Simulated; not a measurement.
# Amorphous P2O5: valence band and core levels, part 5 of 7

Aim: make a small model of amorphous P2O5 and see how disorder spreads its core levels and valence spectrum.

DFT, PBEsol, plane-wave PAW, scalar-relativistic; PAW set soft_1.

So far. Step 5 (Dynamics at 300 K): Beyond half the shortest lattice vector, 4.3 Å, g(r) counts periodic images.

### Step 6. Relaxation

The quenched cell is relaxed to a local minimum.

input.yaml reads:

```yaml
crystal:
  lattice:
    - [8.503513305, 0.0, 0.0]
    - [0.0, 8.503513305, 0.0]
    - [0.0, 0.0, 8.503513305]
  atoms:
    - { symbol: P, position: [0.46448079, 0.4546115432, 0.3779476425] }
    - { symbol: P, position: [0.3838101571, 1.1020192749, 0.7086448428] }
    - { symbol: P, position: [0.5995567539, 0.3827570525, 0.6783674455] }
    - { symbol: P, position: [-0.0973176657, 0.4170975549, 0.8622140207] }
    - { symbol: P, position: [1.0810266662, 0.1469311401, 0.1476433601] }
    - { symbol: P, position: [0.2024449022, 0.2385067809, 0.3781760578] }
    - { symbol: P, position: [0.4686090394, 0.5210528134, 0.0120997493] }
    - { symbol: P, position: [0.9988359534, 0.7900957939, 0.6032814551] }
    - { symbol: P, position: [0.7582875223, 0.7088414142, 0.763570738] }
    - { symbol: P, position: [0.2606935513, 0.3623014246, 0.7799358549] }
    - { symbol: P, position: [0.5029294938, 0.8696499464, 0.963532301] }
    - { symbol: P, position: [0.8774093431, 0.9321941413, 0.2964579479] }
    - { symbol: O, position: [0.0783359107, 0.4041496085, 0.7858074105] }
    - { symbol: O, position: [0.9397324787, 0.9441842475, 0.4650409148] }
    - { symbol: O, position: [1.1684682015, 0.7981652775, 0.6310641872] }
    - { symbol: O, position: [0.5522195322, 0.2086619265, 0.7261731221] }
    - { symbol: O, position: [0.427200019, 0.9373990871, 0.8036668653] }
    - { symbol: O, position: [0.4715807272, 0.9684078796, 0.0994799945] }
    - { symbol: O, position: [0.3687358779, 0.5630607661, 0.4690913631] }
    - { symbol: O, position: [0.1953706623, 1.0749774191, 0.2827422931] }
    - { symbol: O, position: [0.0453850652, 0.5761497067, 1.2973807621] }
    - { symbol: O, position: [0.365915523, 1.0763892103, 0.5418862542] }
    - { symbol: O, position: [0.3783187964, 0.2883813792, 0.3405823161] }
    - { symbol: O, position: [0.0243993315, 0.8396478836, 0.1864433898] }
    - { symbol: O, position: [0.6738552167, 0.8102316211, 0.9182735843] }
    - { symbol: O, position: [0.4918371563, 0.5103859348, 0.195043754] }
    - { symbol: O, position: [0.7939439019, 1.3545788802, 0.716379481] }
    - { symbol: O, position: [0.8952166138, 0.8415359997, 0.7530894457] }
    - { symbol: O, position: [0.4192875636, 0.6971279852, -0.0284877962] }
    - { symbol: O, position: [-0.0915586226, 0.6398115319, 0.5470277871] }
    - { symbol: O, position: [0.868198674, 0.6009901299, 0.884073826] }
    - { symbol: O, position: [0.6022405848, 0.452145693, 0.9285307274] }
    - { symbol: O, position: [0.7253343849, 0.8563021465, 0.2729076662] }
    - { symbol: O, position: [1.0950896617, 0.3098377206, 0.2331459332] }
    - { symbol: O, position: [-0.0696817308, 0.5729213749, 0.2141727702] }
    - { symbol: O, position: [0.1348081691, -0.2458269268, 0.2574390701] }
    - { symbol: O, position: [0.1196774253, 1.1182779787, -0.0172469259] }
    - { symbol: O, position: [0.6172847234, 0.3824803897, 0.4455078023] }
    - { symbol: O, position: [-0.1016944623, 0.3292585725, 0.0058330234] }
    - { symbol: O, position: [0.1217656656, 1.2617273504, 0.526883981] }
    - { symbol: O, position: [0.9034730146, 0.0966479855, 0.2096343963] }
    - { symbol: O, position: [0.3114538434, 0.4164686523, -0.0290377806] }
kpoints:
  mp_grid: { grid: [2, 2, 2] }
scf:
  occupations: { method: fermi_dirac, width: 0.03 }
  n_extra_bands: 29
hamiltonian:
  xc: pbesol
  pseudopotentials: { kind: paw, paw: { folder: soft_1 }, xc_functional: pbe }
output:
  forces: true
relax:
  f_tol: 0.05
  max_steps: 60
```

Run with:

```console
$ dft run input.yaml --threads 8 --pin off --max-ram 23552MiB --backend cpu --events-out ev --progress --plain --runs-dir out
```

Numbers of over 12 decimals in the logs are rounded to 6 here.

Log:

```text
[...]
Crystal: 42 atoms, lattice volume = 614.887 Å³
Basis set: ecut = 420 eV, 11981 PW (Γ), exchange–correlation on 120×120×120 points (8 copies of the dense FFT grid, shifted against one another)
Bands: 149, of which v1, the nominal top of the filled ones, is band 120 counted from 1 (119 counted from 0)
Symmetry: 1 space group operations
[...]
k-points: 8
[...]
SCF iter   1: F=—  HF=-25718.719073 eV  |F-HF|=—  |Δ(HF+E_count)|=         —  Δρ=1.23e-1  dr2=1.32e2  ethr=3.10e-3  ⟨swp⟩=8.6  Hψ=6098  notcnv=0  defer=103
[...]
SCF iter  15: F=-25694.203342 eV  HF=-25694.203376 eV  |F-HF|=3.41e-5  |Δ(HF+E_count)|=   4.63e-6  Δρ=9.07e-5  dr2=5.39e-5  ethr=2.60e-8  ⟨swp⟩=3.9  Hψ=4867  notcnv=0
SCF 1 converged in 15 iterations: F = -25694.203342 eV  dr2 = 5.39e-5
[...]
relax step   1: F+E_penalty+E_count = -25694.20334231 eV  Δ(F+E_penalty+E_count) = +0.000e0 eV  max|allowed force component| = 2.569e0 eV/Å  Δτ_max = 0.0000 Å  (15 SCF iters, dr2 threshold 6.25e-5 eV, accepted)
[...]
SCF iter  10: F=-25695.100403 eV  HF=-25695.100441 eV  |F-HF|=3.82e-5  |Δ(HF+E_count)|=   2.55e-5  Δρ=9.16e-5  dr2=5.22e-5  ethr=4.17e-8  ⟨swp⟩=4.0  Hψ=4753  notcnv=0
SCF 2 converged in 10 iterations: F = -25695.100403 eV  dr2 = 5.22e-5
relax step   2: F+E_penalty+E_count = -25695.10040267 eV  Δ(F+E_penalty+E_count) = -8.971e-1 eV  max|allowed force component| = 1.557e0 eV/Å  Δτ_max = 0.1998 Å  (10 SCF iters, dr2 threshold 1.00e-4 eV, accepted)
[...]
SCF iter  12: F=-25695.668046 eV  HF=-25695.668046 eV  |F-HF|=1.55e-7  |Δ(HF+E_count)|=   2.34e-6  Δρ=3.83e-5  dr2=1.17e-5  ethr=4.17e-8  ⟨swp⟩=3.5  Hψ=4034  notcnv=0
SCF 3 converged in 12 iterations: F = -25695.668046 eV  dr2 = 1.17e-5
[...]
relax step   3: F+E_penalty+E_count = -25695.66804595 eV  Δ(F+E_penalty+E_count) = -5.676e-1 eV  max|allowed force component| = 1.480e0 eV/Å  Δτ_max = 0.1928 Å  (12 SCF iters, dr2 threshold 1.00e-4 eV, accepted)
[... from here on, the SCF cycles and remarks between the steps are left out ...]
relax step   4: F+E_penalty+E_count = -25695.90429834 eV  Δ(F+E_penalty+E_count) = -2.363e-1 eV  max|allowed force component| = 4.698e-1 eV/Å  Δτ_max = 0.2000 Å  (12 SCF iters, dr2 threshold 1.00e-4 eV, accepted)
relax step   5: F+E_penalty+E_count = -25696.01812380 eV  Δ(F+E_penalty+E_count) = -1.138e-1 eV  max|allowed force component| = 3.294e-1 eV/Å  Δτ_max = 0.1932 Å  (12 SCF iters, dr2 threshold 2.22e-5 eV, accepted)
relax step   6: F+E_penalty+E_count = -25696.07617078 eV  Δ(F+E_penalty+E_count) = -5.805e-2 eV  max|allowed force component| = 4.801e-1 eV/Å  Δτ_max = 0.1477 Å  (12 SCF iters, dr2 threshold 1.09e-5 eV, accepted)
relax step   7: F+E_penalty+E_count = -25696.11932208 eV  Δ(F+E_penalty+E_count) = -4.315e-2 eV  max|allowed force component| = 4.925e-1 eV/Å  Δτ_max = 0.0580 Å  (8 SCF iters, dr2 threshold 1.00e-4 eV, accepted)
relax step   8: F+E_penalty+E_count = -25696.20326316 eV  Δ(F+E_penalty+E_count) = -8.394e-2 eV  max|allowed force component| = 7.725e-1 eV/Å  Δτ_max = 0.1608 Å  (9 SCF iters, dr2 threshold 1.00e-4 eV, accepted)
relax step   9: F+E_penalty+E_count = -25696.26788070 eV  Δ(F+E_penalty+E_count) = -6.462e-2 eV  max|allowed force component| = 5.540e-1 eV/Å  Δτ_max = 0.0809 Å  (8 SCF iters, dr2 threshold 1.00e-4 eV, accepted)
relax step  10: F+E_penalty+E_count = -25696.37754646 eV  Δ(F+E_penalty+E_count) = -1.097e-1 eV  max|allowed force component| = 8.882e-1 eV/Å  Δτ_max = 0.2000 Å  (10 SCF iters, dr2 threshold 1.00e-4 eV, accepted)
relax step  11: F+E_penalty+E_count = -25696.39900867 eV  Δ(F+E_penalty+E_count) = -2.146e-2 eV  max|allowed force component| = 5.468e-1 eV/Å  Δτ_max = 0.0815 Å  (9 SCF iters, dr2 threshold 1.00e-4 eV, accepted)
relax step  12: F+E_penalty+E_count = -25696.21436966 eV  Δ(F+E_penalty+E_count) = +1.846e-1 eV  max|allowed force component| = 7.050e-1 eV/Å  Δτ_max = 0.2000 Å  (11 SCF iters, dr2 threshold 1.00e-4 eV, rejected (line search))
relax step  13: F+E_penalty+E_count = -25696.43480856 eV  Δ(F+E_penalty+E_count) = -3.580e-2 eV  max|allowed force component| = 2.180e-1 eV/Å  Δτ_max = 0.0612 Å  (15 SCF iters, accepted)
relax step  14: F+E_penalty+E_count = -25696.39953860 eV  Δ(F+E_penalty+E_count) = +3.527e-2 eV  max|allowed force component| = 3.859e-1 eV/Å  Δτ_max = 0.1000 Å  (10 SCF iters, dr2 threshold 7.56e-6 eV, rejected (line search))
relax step  15: F+E_penalty+E_count = -25696.44340888 eV  Δ(F+E_penalty+E_count) = -8.600e-3 eV  max|allowed force component| = 1.452e-1 eV/Å  Δτ_max = 0.0419 Å  (14 SCF iters, accepted)
relax step  16: F+E_penalty+E_count = -25696.44557078 eV  Δ(F+E_penalty+E_count) = -2.162e-3 eV  max|allowed force component| = 6.848e-2 eV/Å  Δτ_max = 0.0193 Å  (8 SCF iters, dr2 threshold 3.35e-6 eV, accepted)
relax step  17: F+E_penalty+E_count = -25696.44680041 eV  Δ(F+E_penalty+E_count) = -1.230e-3 eV  max|allowed force component| = 7.542e-2 eV/Å  Δτ_max = 0.0161 Å  (10 SCF iters, accepted)
relax step  18: F+E_penalty+E_count = -25696.44811522 eV  Δ(F+E_penalty+E_count) = -1.315e-3 eV  max|allowed force component| = 5.604e-2 eV/Å  Δτ_max = 0.0183 Å  (10 SCF iters, accepted)
SCF iter   1: F=—  HF=-25696.451809 eV  |F-HF|=—  |Δ(HF+E_count)|=         —  Δρ=1.99e-3  dr2=1.58e-2  ethr=6.75e-5  ⟨swp⟩=4.1  Hψ=2648  notcnv=0  defer=191
[...]
SCF iter  10: F=-25696.448895 eV  HF=-25696.448895 eV  |F-HF|=1.96e-8  |Δ(HF+E_count)|=   1.04e-9  Δρ=2.67e-6  dr2=3.52e-8  ethr=4.17e-11  ⟨swp⟩=5.0  Hψ=4249  notcnv=0
SCF 19 converged in 10 iterations: F = -25696.448895 eV  dr2 = 3.52e-8
relax step  19: F+E_penalty+E_count = -25696.44889457 eV  Δ(F+E_penalty+E_count) = -7.793e-4 eV  max|allowed force component| = 3.958e-2 eV/Å  Δτ_max = 0.0155 Å  (10 SCF iters, accepted)
SCF converged after 10 iterations
Free energy (F): -25696.448895 eV
[...]
Internal energy: -25696.442499 eV  (E = F + TS)
E sigma→0 (E₀):  -25696.445697 eV
Entropy (-TS):   -0.006395 eV (-0.152 meV/atom)
Fermi energy:    2.326901 eV
[...]
--- Forces (eV/Å), atoms counted from 1 ---
  atom   1  P     -0.00216075    -0.01791419     0.00727583
  atom   2  P     -0.01853887     0.01616154     0.00963154
  atom   3  P     -0.01159118    -0.00976902     0.00995547
  atom   4  P     -0.00966886    -0.00328843     0.01398130
  atom   5  P     -0.00377545     0.01972731     0.01398360
  atom   6  P     -0.00518928     0.01373139     0.03957448
  atom   7  P      0.02098070    -0.00192905     0.00246026
  atom   8  P     -0.00747830     0.00236398    -0.00031953
  atom   9  P      0.00165091    -0.00169030    -0.00315387
  atom  10  P      0.00544659     0.00965274     0.02945730
  atom  11  P     -0.01250019     0.01917749    -0.01782581
  atom  12  P     -0.01147108     0.00677837     0.00306387
  atom  13  O      0.00830752     0.00534924    -0.01272115
  atom  14  O      0.02706901    -0.00869934    -0.01751386
  atom  15  O     -0.00966175     0.00253564    -0.00257805
  atom  16  O      0.01487972     0.02208144    -0.01098377
  atom  17  O      0.00056810    -0.02131462     0.01514683
  atom  18  O      0.00717215    -0.01413764     0.00159337
  atom  19  O      0.01129499    -0.00200135    -0.00235221
  atom  20  O     -0.00041232    -0.01317462    -0.01290095
  atom  21  O     -0.00771364     0.01275420    -0.01507989
  atom  22  O      0.01486620    -0.01280169    -0.00725314
  atom  23  O     -0.00468245     0.00524612    -0.00626663
  atom  24  O      0.00218878     0.00400517     0.01813059
  atom  25  O      0.00154182     0.00393191     0.00202489
  atom  26  O     -0.02898283     0.02554984     0.00454803
  atom  27  O      0.00572745    -0.00558198     0.00063841
  atom  28  O     -0.00190691     0.00823261     0.01081881
  atom  29  O     -0.00258725     0.00737538     0.01054437
  atom  30  O      0.00489646    -0.01044415    -0.00471552
  atom  31  O      0.00232938    -0.00445403     0.00269629
  atom  32  O      0.00237374    -0.01464189    -0.00515635
  atom  33  O     -0.00347520    -0.00941250    -0.00054311
  atom  34  O     -0.00263083    -0.00133180    -0.01797375
  atom  35  O      0.01636751    -0.00099716     0.01502849
  atom  36  O     -0.01043701    -0.00622955    -0.00388479
  atom  37  O      0.00337066     0.00055300    -0.00752125
  atom  38  O      0.00100799    -0.00116780     0.00269459
  atom  39  O      0.00148061     0.00588335    -0.01453083
  atom  40  O     -0.00605328    -0.01012918    -0.02356395
  atom  41  O      0.01159429    -0.00678407    -0.00282656
  atom  42  O     -0.00443728    -0.01323297    -0.02371106
  max |Σ_I F_I| component: 2.40e-4 eV/Å
--- Relaxed structure (19 steps of the walk, 17 accepted, 0 SCFs on fresh bases) ---
  F+E_penalty+E_count = -25696.44889457 eV   max|allowed force component| = 3.958e-2 eV/Å
  atoms:
    - { symbol: P, position: [0.444946, 0.454654, 0.371821] }
    - { symbol: P, position: [0.393950, 1.120370, 0.705605] }
    - { symbol: P, position: [0.601325, 0.413352, 0.653633] }
    - { symbol: P, position: [-0.113337, 0.424582, 0.850592] }
    - { symbol: P, position: [1.111425, 0.121324, 0.157834] }
    - { symbol: P, position: [0.250283, 0.183791, 0.409189] }
    - { symbol: P, position: [0.446750, 0.551100, 0.015432] }
    - { symbol: P, position: [1.002704, 0.799836, 0.599380] }
    - { symbol: P, position: [0.759006, 0.728030, 0.766455] }
    - { symbol: P, position: [0.248063, 0.399043, 0.772906] }
    - { symbol: P, position: [0.511663, 0.893208, 0.948104] }
    - { symbol: P, position: [0.884595, 0.900825, 0.292109] }
    - { symbol: O, position: [0.065425, 0.410634, 0.783035] }
    - { symbol: O, position: [0.967711, 0.924602, 0.455897] }
    - { symbol: O, position: [1.167763, 0.804998, 0.647073] }
    - { symbol: O, position: [0.556513, 0.223593, 0.678089] }
    - { symbol: O, position: [0.462582, 0.950377, 0.773074] }
    - { symbol: O, position: [0.493920, 1.013141, 0.068268] }
    - { symbol: O, position: [0.336190, 0.545057, 0.469722] }
    - { symbol: O, position: [0.220378, 1.034672, 0.294498] }
    - { symbol: O, position: [0.00107088, 0.524321, 1.342461] }
    - { symbol: O, position: [0.361207, 1.066556, 0.529951] }
    - { symbol: O, position: [0.401409, 0.276803, 0.335356] }
    - { symbol: O, position: [-0.00202927, 0.762245, 0.196758] }
    - { symbol: O, position: [0.681360, 0.823395, 0.922085] }
    - { symbol: O, position: [0.465527, 0.532233, 0.200621] }
    - { symbol: O, position: [0.789872, 1.383061, 0.694497] }
    - { symbol: O, position: [0.883913, 0.870050, 0.734053] }
    - { symbol: O, position: [0.408840, 0.732491, -0.016294] }
    - { symbol: O, position: [-0.088622, 0.648398, 0.562026] }
    - { symbol: O, position: [0.872006, 0.608449, 0.875588] }
    - { symbol: O, position: [0.587527, 0.489150, 0.936945] }
    - { symbol: O, position: [0.718812, 0.859571, 0.286677] }
    - { symbol: O, position: [1.125826, 0.280187, 0.242733] }
    - { symbol: O, position: [-0.116476, 0.527815, 0.269838] }
    - { symbol: O, position: [0.108385, -0.302453, 0.285608] }
    - { symbol: O, position: [0.153507, 1.094062, -0.00664199] }
    - { symbol: O, position: [0.615633, 0.429354, 0.450078] }
    - { symbol: O, position: [-0.131227, 0.324919, -0.011268] }
    - { symbol: O, position: [0.155063, 1.263874, 0.533439] }
    - { symbol: O, position: [0.935860, 0.050297, 0.196050] }
    - { symbol: O, position: [0.287645, 0.468569, -0.038874] }
```

It took 2.4 min on 8 threads of Arm Neoverse V1, shared host; peak memory 3.2 GiB.

Step by step:

| step | energy less that of the first step (eV) | largest force component (eV/Å) |
| --- | --- | --- |
| 1 | 0.0000 | 2.5693 |
| 2 | -0.8971 | 1.5568 |
| 3 | -1.4647 | 1.4796 |
| 4 | -1.7010 | 0.4698 |
| 5 | -1.8148 | 0.3294 |
| 6 | -1.8728 | 0.4801 |
| 7 | -1.9160 | 0.4925 |
| 8 | -1.9999 | 0.7725 |
| 9 | -2.0645 | 0.5540 |
| 10 | -2.1742 | 0.8882 |
| 11 | -2.1957 | 0.5468 |
| 12 | -2.0110 | 0.7050 |
| 13 | -2.2315 | 0.2180 |
| 14 | -2.1962 | 0.3859 |
| 15 | -2.2401 | 0.1452 |
| 16 | -2.2422 | 0.0685 |
| 17 | -2.2435 | 0.0754 |
| 18 | -2.2448 | 0.0560 |
| 19 | -2.2456 | 0.0396 |

Relaxation steps 12, 14 were tried and not accepted.

The atoms that moved most (Å):

| atom | dx | dy | dz | length |
| --- | --- | --- | --- | --- |
| O35 | -0.398 | -0.384 | 0.473 | 0.728 |
| O24 | -0.225 | -0.658 | 0.088 | 0.701 |
| O21 | -0.377 | -0.441 | 0.383 | 0.695 |
| P6 | 0.407 | -0.465 | 0.264 | 0.672 |
| O36 | -0.225 | -0.482 | 0.240 | 0.583 |
| O18 | 0.190 | 0.380 | -0.265 | 0.501 |
| O41 | 0.275 | -0.394 | -0.116 | 0.495 |
| O42 | -0.202 | 0.443 | -0.084 | 0.494 |

This step gave:

* free energy: -25696.4489 eV
* energy at zero smearing: -25696.4457 eV
* smearing term TS: 0.006395 eV
* Fermi energy: 2.327 eV
* gap by band count: 0.2291 eV

The relaxation ends 53 meV an atom lower, with a largest force component of 0.040 eV/Å.

[end of part 5 of 7]

[Logs are printed without paths, hosts, clocks, repeated set-up lines and the standing remarks that a program may print on its own settings, such as how far it seeks lower states.]

[Hosts, paths, dates, database ids (printed as entryN), source tags and the programs' standing remarks are cut or masked in the printed files.]

[Maps of the electrostatic potential energy from the program leave out the sawtooth potential of an applied field or a dipole correction, so their vacuum need not be flat; work functions include it.]
